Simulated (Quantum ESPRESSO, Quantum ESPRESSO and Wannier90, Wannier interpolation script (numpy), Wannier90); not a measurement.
# 1T MoS2 monolayer: intrinsic spin Hall effect

Wanted: a Wannier model of 1T MoS2 monolayer with spin–orbit coupling and its spin Hall conductivity.

Program: Quantum ESPRESSO and Wannier90. Level of theory: PBE, plane waves, spinors with spin–orbit coupling; Wannier interpolation. Results are calculated unless marked as measured.

This is a report of a sequence of runs, with most program output left out.

### Step 1. The starting structure

The cell holds 3 atoms: 1 Mo and 2 S. Cell: a = 3.553 Å, b = 3.553 Å, c = 15.990 Å, α = 90.0°, β = 90.0°, γ = 120.0°. own sheet built from covalent radii, 13 A of vacuum; start for a relaxation. Vacuum lies along c.

 

### Step 2. Coarse relaxation

The built sheet is only a guess, so atoms and in-plane cell are relaxed first, cheaply: no spin–orbit coupling and a coarse mesh. The height of the cell is held.

Contents of relax.in:

```
&control
  calculation = 'vc-relax', prefix = 'w', outdir = './tmp', pseudo_dir = './pseudo', forc_conv_thr = 2e-03, etot_conv_thr = 1e-5, nstep = 45
/
&system
  ibrav = 0, nat = 3, ntyp = 2
  ecutwfc = 72
  occupations = 'smearing', smearing = 'fd', degauss = 0.003675
/
&electrons
  conv_thr = 1e-09, mixing_beta = 0.4, electron_maxstep = 100
/
&ions
/
&cell
  cell_dofree = '2Dxy', press_conv_thr = 2.0
/
CELL_PARAMETERS angstrom
 3.5534800000 0.0000000000 0.0000000000
 -1.7767400000 3.0774040000 0.0000000000
 0.0000000000 0.0000000000 15.9900000000
ATOMIC_SPECIES
 Mo 1.0 Mo.upf
 S 1.0 S.upf
ATOMIC_POSITIONS crystal
 Mo 0.0000000000 0.0000000000 0.5000000000
 S 0.3333333300 0.6666666700 0.5934616400
 S 0.6666666700 0.3333333300 0.4065383600
K_POINTS automatic
 5 5 1 0 0 0
```

Run with:

```console
$ OMP_NUM_THREADS=1 mpirun -n 4 pw.x -nk 4 -in relax.in > relax.out
```

It took 2.9 min on 4 MPI ranks of Arm Neoverse N1, shared host; 12 min of CPU time.

Over 11 geometries the lattice constant goes from 3.553 to 3.202 Å and the thickness between the outer atoms from 2.99 to 3.15 Å; the total force ends at 0.0051 eV/Å.

### Step 3. Relaxation

A finer mesh and a tighter force limit finish the relaxation; a new start also renews the basis for the changed cell.

Contents of relax.in:

```
&control
  calculation = 'vc-relax', prefix = 'w', outdir = './tmp', pseudo_dir = './pseudo', forc_conv_thr = 4e-04, etot_conv_thr = 1e-5, nstep = 45
/
&system
  ibrav = 0, nat = 3, ntyp = 2
  ecutwfc = 72
  occupations = 'smearing', smearing = 'fd', degauss = 0.003675
/
&electrons
  conv_thr = 1e-09, mixing_beta = 0.4, electron_maxstep = 100
/
&ions
/
&cell
  cell_dofree = '2Dxy', press_conv_thr = 0.5
/
CELL_PARAMETERS angstrom
 3.2016853460 0.0000000000 0.0000000000
 -1.6008426730 2.7727408445 0.0000000000
 0.0000000000 0.0000000000 15.9900000000
ATOMIC_SPECIES
 Mo 1.0 Mo.upf
 S 1.0 S.upf
ATOMIC_POSITIONS crystal
 Mo 0.0000000000 -0.0000000000 0.5000000000
 S 0.3333333333 0.6666666667 0.5985917771
 S 0.6666666667 0.3333333333 0.4014082229
K_POINTS automatic
 8 8 1 0 0 0
```

It took 93 s on 4 MPI ranks.

Over 5 geometries the lattice constant goes from 3.202 to 3.199 Å and the thickness between the outer atoms from 3.15 to 3.16 Å; the total force ends at 0.0011 eV/Å.

### Step 4. SCF on spinors

A spin Hall current needs spin–orbit coupling here, so the states are spinors from the start. The run fixes the density and the energy scale for the windows of the Wannier step.

Contents of scf.in:

```
&control
  calculation = 'scf', prefix = 'w', outdir = './tmp', pseudo_dir = './pseudo'
/
&system
  ibrav = 0, nat = 3, ntyp = 2
  ecutwfc = 68
  occupations = 'smearing', smearing = 'fd', degauss = 0.003675
  nbnd = 39
  noncolin = .true., lspinorb = .true.
/
&electrons
  conv_thr = 1e-09, mixing_beta = 0.7, mixing_mode = 'TF', electron_maxstep = 100
/
CELL_PARAMETERS angstrom
 3.19903769 0.00000000 0.00000000
 -1.59951885 2.77044791 0.00000000
 0.00000000 0.00000000 15.99000000
ATOMIC_SPECIES
 Mo 1.0 Mo.upf
 S 1.0 S.upf
ATOMIC_POSITIONS crystal
 Mo -0.00000000 -0.00000000 0.50000000
 S 0.33333333 0.66666667 0.59877371
 S 0.66666667 0.33333333 0.40122629
K_POINTS automatic
 8 8 1 0 0 0
```

Run with:

```console
$ OMP_NUM_THREADS=1 mpirun -n 4 pw.x -nk 4 -in scf.in > scf.out
```

Elapsed: 1.8 min, on 4 MPI ranks.

Read from the output:

```yaml
fermi_energy: 1.074 eV
```

The run, held to time reversal, converged; its Fermi energy lies at 1.07 eV on this program's zero.

### Step 5. States along a path

A path that lies mostly off the mesh serves as the test of the interpolation.

Contents of bands.in:

```
&control
  calculation = 'bands', prefix = 'w', outdir = './tmp', pseudo_dir = './pseudo', verbosity = 'low'
/
&system
  ibrav = 0, nat = 3, ntyp = 2
  ecutwfc = 68
  occupations = 'smearing', smearing = 'fd', degauss = 0.003675
  nbnd = 39
  noncolin = .true., lspinorb = .true.
/
&electrons
  conv_thr = 1e-09, mixing_beta = 0.7, mixing_mode = 'TF', electron_maxstep = 100, diago_full_acc = .true.
/
CELL_PARAMETERS angstrom
 3.19903769 0.00000000 0.00000000
 -1.59951885 2.77044791 0.00000000
 0.00000000 0.00000000 15.99000000
ATOMIC_SPECIES
 Mo 1.0 Mo.upf
 S 1.0 S.upf
ATOMIC_POSITIONS crystal
 Mo -0.00000000 -0.00000000 0.50000000
 S 0.33333333 0.66666667 0.59877371
 S 0.66666667 0.33333333 0.40122629
K_POINTS crystal_b
4
 0.00000000 0.00000000 0.00000000 10
 0.50000000 0.00000000 0.00000000 10
 0.33333333 0.33333333 0.00000000 10
 0.00000000 0.00000000 0.00000000 10
```

Run with:

```console
$ OMP_NUM_THREADS=1 mpirun -n 4 pw.x -nk 4 -in bands.in > bands.out
```

Wall time 2.4 min (4 MPI ranks).

### Step 6. Non-self-consistent run

This interface needs every point of a uniform mesh, without symmetry, and many empty states for the outer window.

Contents of nscf.in:

```
&control
  calculation = 'nscf', prefix = 'w', outdir = './tmp', pseudo_dir = './pseudo', verbosity = 'low'
/
&system
  ibrav = 0, nat = 3, ntyp = 2
  ecutwfc = 68
  occupations = 'smearing', smearing = 'fd', degauss = 0.003675
  nbnd = 102
  noncolin = .true., lspinorb = .true.
  nosym = .true., noinv = .true.
/
&electrons
  conv_thr = 1e-09, mixing_beta = 0.7, mixing_mode = 'TF', electron_maxstep = 100, diago_full_acc = .true.
/
CELL_PARAMETERS angstrom
 3.19903769 0.00000000 0.00000000
 -1.59951885 2.77044791 0.00000000
 0.00000000 0.00000000 15.99000000
ATOMIC_SPECIES
 Mo 1.0 Mo.upf
 S 1.0 S.upf
ATOMIC_POSITIONS crystal
 Mo -0.00000000 -0.00000000 0.50000000
 S 0.33333333 0.66666667 0.59877371
 S 0.66666667 0.33333333 0.40122629
K_POINTS crystal
25
 0.0000000000 0.0000000000 0.0000000000 0.04000000
 0.0000000000 0.2000000000 0.0000000000 0.04000000
 0.0000000000 0.4000000000 0.0000000000 0.04000000
 ... (the rest of the uniform mesh)
```

Run with:

```console
$ OMP_NUM_THREADS=1 mpirun -n 4 pw.x -nk 4 -in nscf.in > nscf.out
```

The job ended after 8.6 min (4 MPI ranks).

### Step 7. The interface to Wannier90

Overlaps between neighbouring points give spreads and the position operator; the spin matrices serve the spin current.

Contents of pw2wan.in:

```
&inputpp
  outdir = './tmp', prefix = 'w', seedname = 'w'
  write_mmn = .true., write_amn = .true., write_spn = .true., spn_formatted = .true.
/
```

Run with:

```console
$ OMP_NUM_THREADS=1 mpirun -n 4 pw2wannier90.x -in pw2wan.in > pw2wannier90.out
```

Elapsed: 52 s, on 4 MPI ranks; 3.5 min of CPU time.

### Step 8. Wannier90

The subspace is chosen for smoothness across the zone with the frozen states kept; with no localisation steps the functions are the projections of the trial orbitals on that subspace.

Contents of w.win:

```
num_wann = 28
num_bands = 94
exclude_bands = 1-8
dis_win_max = 23.16
dis_froz_max = 4.07
dis_num_iter = 40
dis_conv_tol = 1e-7
dis_mix_ratio = 0.8
num_iter = 0
conv_tol = 1e-6
conv_window = 4
num_print_cycles = 50
guiding_centres = true
spinors = true
spn_formatted = true
write_u_matrices = true
begin projections
f=-0.000000,-0.000000,0.500000:s;d
f=0.333333,0.666667,0.598774:s;p
f=0.666667,0.333333,0.401226:s;p
end projections
begin unit_cell_cart
ang
 3.19903769 0.00000000 0.00000000
 -1.59951885 2.77044791 0.00000000
 0.00000000 0.00000000 15.99000000
end unit_cell_cart
begin atoms_frac
Mo -0.00000000 -0.00000000 0.50000000
S 0.33333333 0.66666667 0.59877371
S 0.66666667 0.33333333 0.40122629
end atoms_frac
mp_grid = 5 5 1
begin kpoints
 0.0000000000 0.0000000000 0.0000000000
 0.0000000000 0.2000000000 0.0000000000
 0.0000000000 0.4000000000 0.0000000000
 ... (the rest of the uniform mesh)
end kpoints
```

Run with:

```console
$ OMP_NUM_THREADS=1 mpirun -n 4 wannier90.x w > wannier90.out
```

Read from the output:

| Quantity | Value |
| --- | --- |
| gauge-invariant spread | 31.74 Å² |
| diagonal spread | 0.04015 Å² |
| off-diagonal spread | 9.005 Å² |
| total spread | 40.79 Å² |

### Step 9. Check of the interpolation

Before any sum the model is held against the path.

Contents of w.win:

```
(the same file with)
geninterp = true
```

Run with:

```console
$ OMP_NUM_THREADS=1 postw90.x w > geninterp.out
```

Wannier model against the run's bands. The electronic bands at the labelled points (eV, zero at the Fermi level; # counts the bands kept):

```csv
point,#11,#12,#13,#14,#15,#16,#17,#18
Γ,-0.92,-0.92,-0.82,-0.82,-0.30,-0.30,-0.21,-0.21
halfway,-1.95,-1.95,-1.43,-1.43,0.60,0.60,0.78,0.78
M,-2.04,-2.04,-1.57,-1.57,0.96,0.96,1.58,1.58
halfway,-2.90,-2.90,-0.62,-0.62,0.94,0.94,1.41,1.41
K,-3.86,-3.86,0.45,0.45,0.54,0.54,0.84,0.84
halfway,-2.10,-2.10,-0.74,-0.74,0.03,0.03,1.20,1.20
Γ,-0.92,-0.92,-0.82,-0.82,-0.30,-0.30,-0.21,-0.21
```

The same for DFT:

```csv
point,#11,#12,#13,#14,#15,#16,#17,#18
Γ,-0.92,-0.92,-0.82,-0.82,-0.30,-0.30,-0.21,-0.21
M,-2.05,-2.05,-1.62,-1.62,1.02,1.02,1.75,1.75
K,-3.69,-3.69,0.45,0.45,0.52,0.52,0.78,0.78
Γ,-0.92,-0.92,-0.82,-0.82,-0.30,-0.30,-0.21,-0.21
```

This step gave:

```yaml
miss_along_the_path_near_the_fermi_energy_r_m_s: 0.0274 eV
miss_along_the_path_near_the_fermi_energy_largest: 0.0803 eV
```

### Step 10. Sums over the zone

The spin Berry curvature peaks sharply where spin–orbit coupling splits states near the Fermi energy, so the sum is repeated on finer meshes, and a temperature smooths the occupation step.

A script takes Wannier90's subspace and gauge as they are, with no iterations of its own, and reads the exact spin matrices. Pairs of states closer than 0.02 eV are damped in the spin and orbital sums (the key broadening serves the optics alone). Meshes are rounded to multiples of the Wannier mesh, and the results are averaged over the point group, which imposes its zeros and equalities. The cell holds 16.0 Å along the normal, vacuum included. Logs give S/cm of that cell; tables and results give the sheet's conductance, and components with a current or field along the normal have no meaning.

Contents of berry.in:

```
seed = w
model = wannier90
reduce_mesh = true
fermi_energy = 1.07433
temperature = 100
threads = 4
electrons = 18
meshes = 60 60 1  125 125 1  190 190 1
outer_window = -13.91 23.16
frozen_window = -13.91 4.07
broadening = 0.1
filled_bands = 18
```

Run with:

```console
$ python berry.py berry.in
```

It took 9.8 s on 4 threads; peak memory 0.19 GiB; 29 s of CPU time.

Counting electrons on the dense mesh moves the Fermi energy by +30 meV from the typed one; the mesh and smearing of the self-consistent run and the miss of the model all enter. All sums of the script use the moved value.

The model follows the run's bands within 1.5 eV of the Fermi energy to 27 meV r.m.s. and 80 meV at worst, inside the 50 and 400 meV that were set as limits.

On the meshes from coarse to fine the spin Hall component z:xy at 100 K reads -0.220, -0.222 and -0.227 (hbar/e) e²/h. The last step changes it by about 2 %, so at the Fermi energy the sum has settled for this model.

Table of hybrid Wannier centre by k along the second vector; 7 of 18 lines; values in fraction of the first vector:

```csv
k along the second vector,1,2,3,4,5,6,7
0.000,0,0,0.299,0.299,0.336,0.336,0.5
0.033,0.005,0.07,0.077,0.299,0.3,0.336,0.336
0.083,0.008,0.125,0.132,0.303,0.304,0.336,0.336
0.117,0.009,0.145,0.151,0.308,0.31,0.335,0.336
0.167,0.014,0.165,0.171,0.318,0.32,0.334,0.334
0.200,0.02,0.177,0.183,0.322,0.325,0.333,0.334
0.233,0.031,0.189,0.195,0.322,0.326,0.334,0.334
0.283,0.106,0.2,0.217,0.299,0.326,0.333,0.333
0.317,0.112,0.214,0.235,0.277,0.317,0.333,0.333
0.367,0.152,0.212,0.257,0.275,0.321,0.333,0.335
0.400,0.125,0.223,0.26,0.283,0.314,0.334,0.336
0.433,0.07,0.235,0.256,0.289,0.302,0.335,0.337
0.483,0.014,0.247,0.252,0.292,0.294,0.337,0.337
0.517,0.014,0.247,0.252,0.292,0.294,0.337,0.337
0.567,0.07,0.235,0.256,0.289,0.302,0.335,0.337
0.600,0.125,0.223,0.26,0.283,0.314,0.334,0.336
0.633,0.152,0.212,0.257,0.275,0.321,0.333,0.335
0.683,0.112,0.214,0.235,0.277,0.317,0.333,0.333
0.717,0.106,0.2,0.217,0.299,0.326,0.333,0.333
0.767,0.031,0.189,0.195,0.322,0.326,0.334,0.334
0.800,0.02,0.177,0.183,0.322,0.325,0.333,0.334
0.833,0.014,0.165,0.171,0.318,0.32,0.334,0.334
0.883,0.009,0.145,0.151,0.308,0.31,0.335,0.336
0.917,0.008,0.125,0.132,0.303,0.304,0.336,0.336
0.967,0.005,0.07,0.077,0.299,0.3,0.336,0.336
1.000,0,0,0.299,0.299,0.336,0.336,0.5
```

The lowest 18 bands of the model come within 80 meV of the next, too close against the model's miss for its index to be trusted.

T = 100 K, mesh [190, 190, 1]. Spin Hall conductivity, z:xy against shift of the Fermi energy, zero at the neutral filling:

```csv
shift of the Fermi energy (eV),"spin Hall conductivity, z:xy ((hbar/e) e²/h)"
-1.50,-0.174
-1.40,-0.185
-1.35,-0.205
-1.25,-0.293
-1.20,-0.375
-1.10,-0.578
-1.00,-0.221
-0.95,-0.024
-0.85,-0.11
-0.75,-0.135
-0.70,-0.142
-0.60,-0.158
-0.55,-0.167
-0.45,-0.189
-0.35,-0.218
-0.30,-0.272
-0.20,-0.28
-0.10,-0.172
-0.05,-0.17
0.00,-0.227
0.05,-0.307
0.10,-0.44
0.20,-0.985
0.30,-2.13
0.35,-1.34
0.45,-0.178
0.55,0.084
0.60,0.252
0.70,0.719
0.75,1.10
0.85,1.01
0.95,0.461
1.00,0.319
1.10,0.157
1.20,0.071
1.25,0.042
1.35,0.002
1.40,-0.008
1.50,-0.012
```

### Step 11. By hand

The log gives -55.1 (ħ/e) × S/cm for a cell 15.99 Å high. A sheet's conductance is that value times the height: -55.1 S/cm × 15.99×10⁻⁸ cm = -0.881×10⁻⁵ S. One quantum is e²/h = 3.874×10⁻⁵ S, so the sheet carries -0.227 (ħ/e) × e²/h, whatever the vacuum.

### Step 12. Outcome

```yaml
spin_hall_conductivity_z_xy_spin_current_field_at_100_k: -0.227 (hbar/e) e²/h
wannier_functions: 28, miss along the path 27 meV r.m.s. near the Fermi energy
```

What this shows: The spin Hall conductivity z:xy is -0.227 (hbar/e) e²/h. Only the intrinsic part is computed; wherever there are carriers, scattering adds side-jump and skew parts of either sign.

[Logs and program files are shortened in this print: banners, set-up blocks, solver, clock and traceback lines can be left out without a mark of their own.]

[Logs are printed without paths, hosts, clocks, repeated set-up lines and the standing remarks that a program may print on its own settings, such as how far it seeks lower states.]

[Hosts, paths, dates, database ids (printed as entryN), source tags and the programs' standing remarks are cut or masked in the printed files.]

[Where a cell is said to come from a database of computed structures, the database is the Materials Project.]

[Lattice constants of own cells that a recipe calls measured were typed without a cited source.]

[This study's Quantum ESPRESSO runs used version 7.5.]
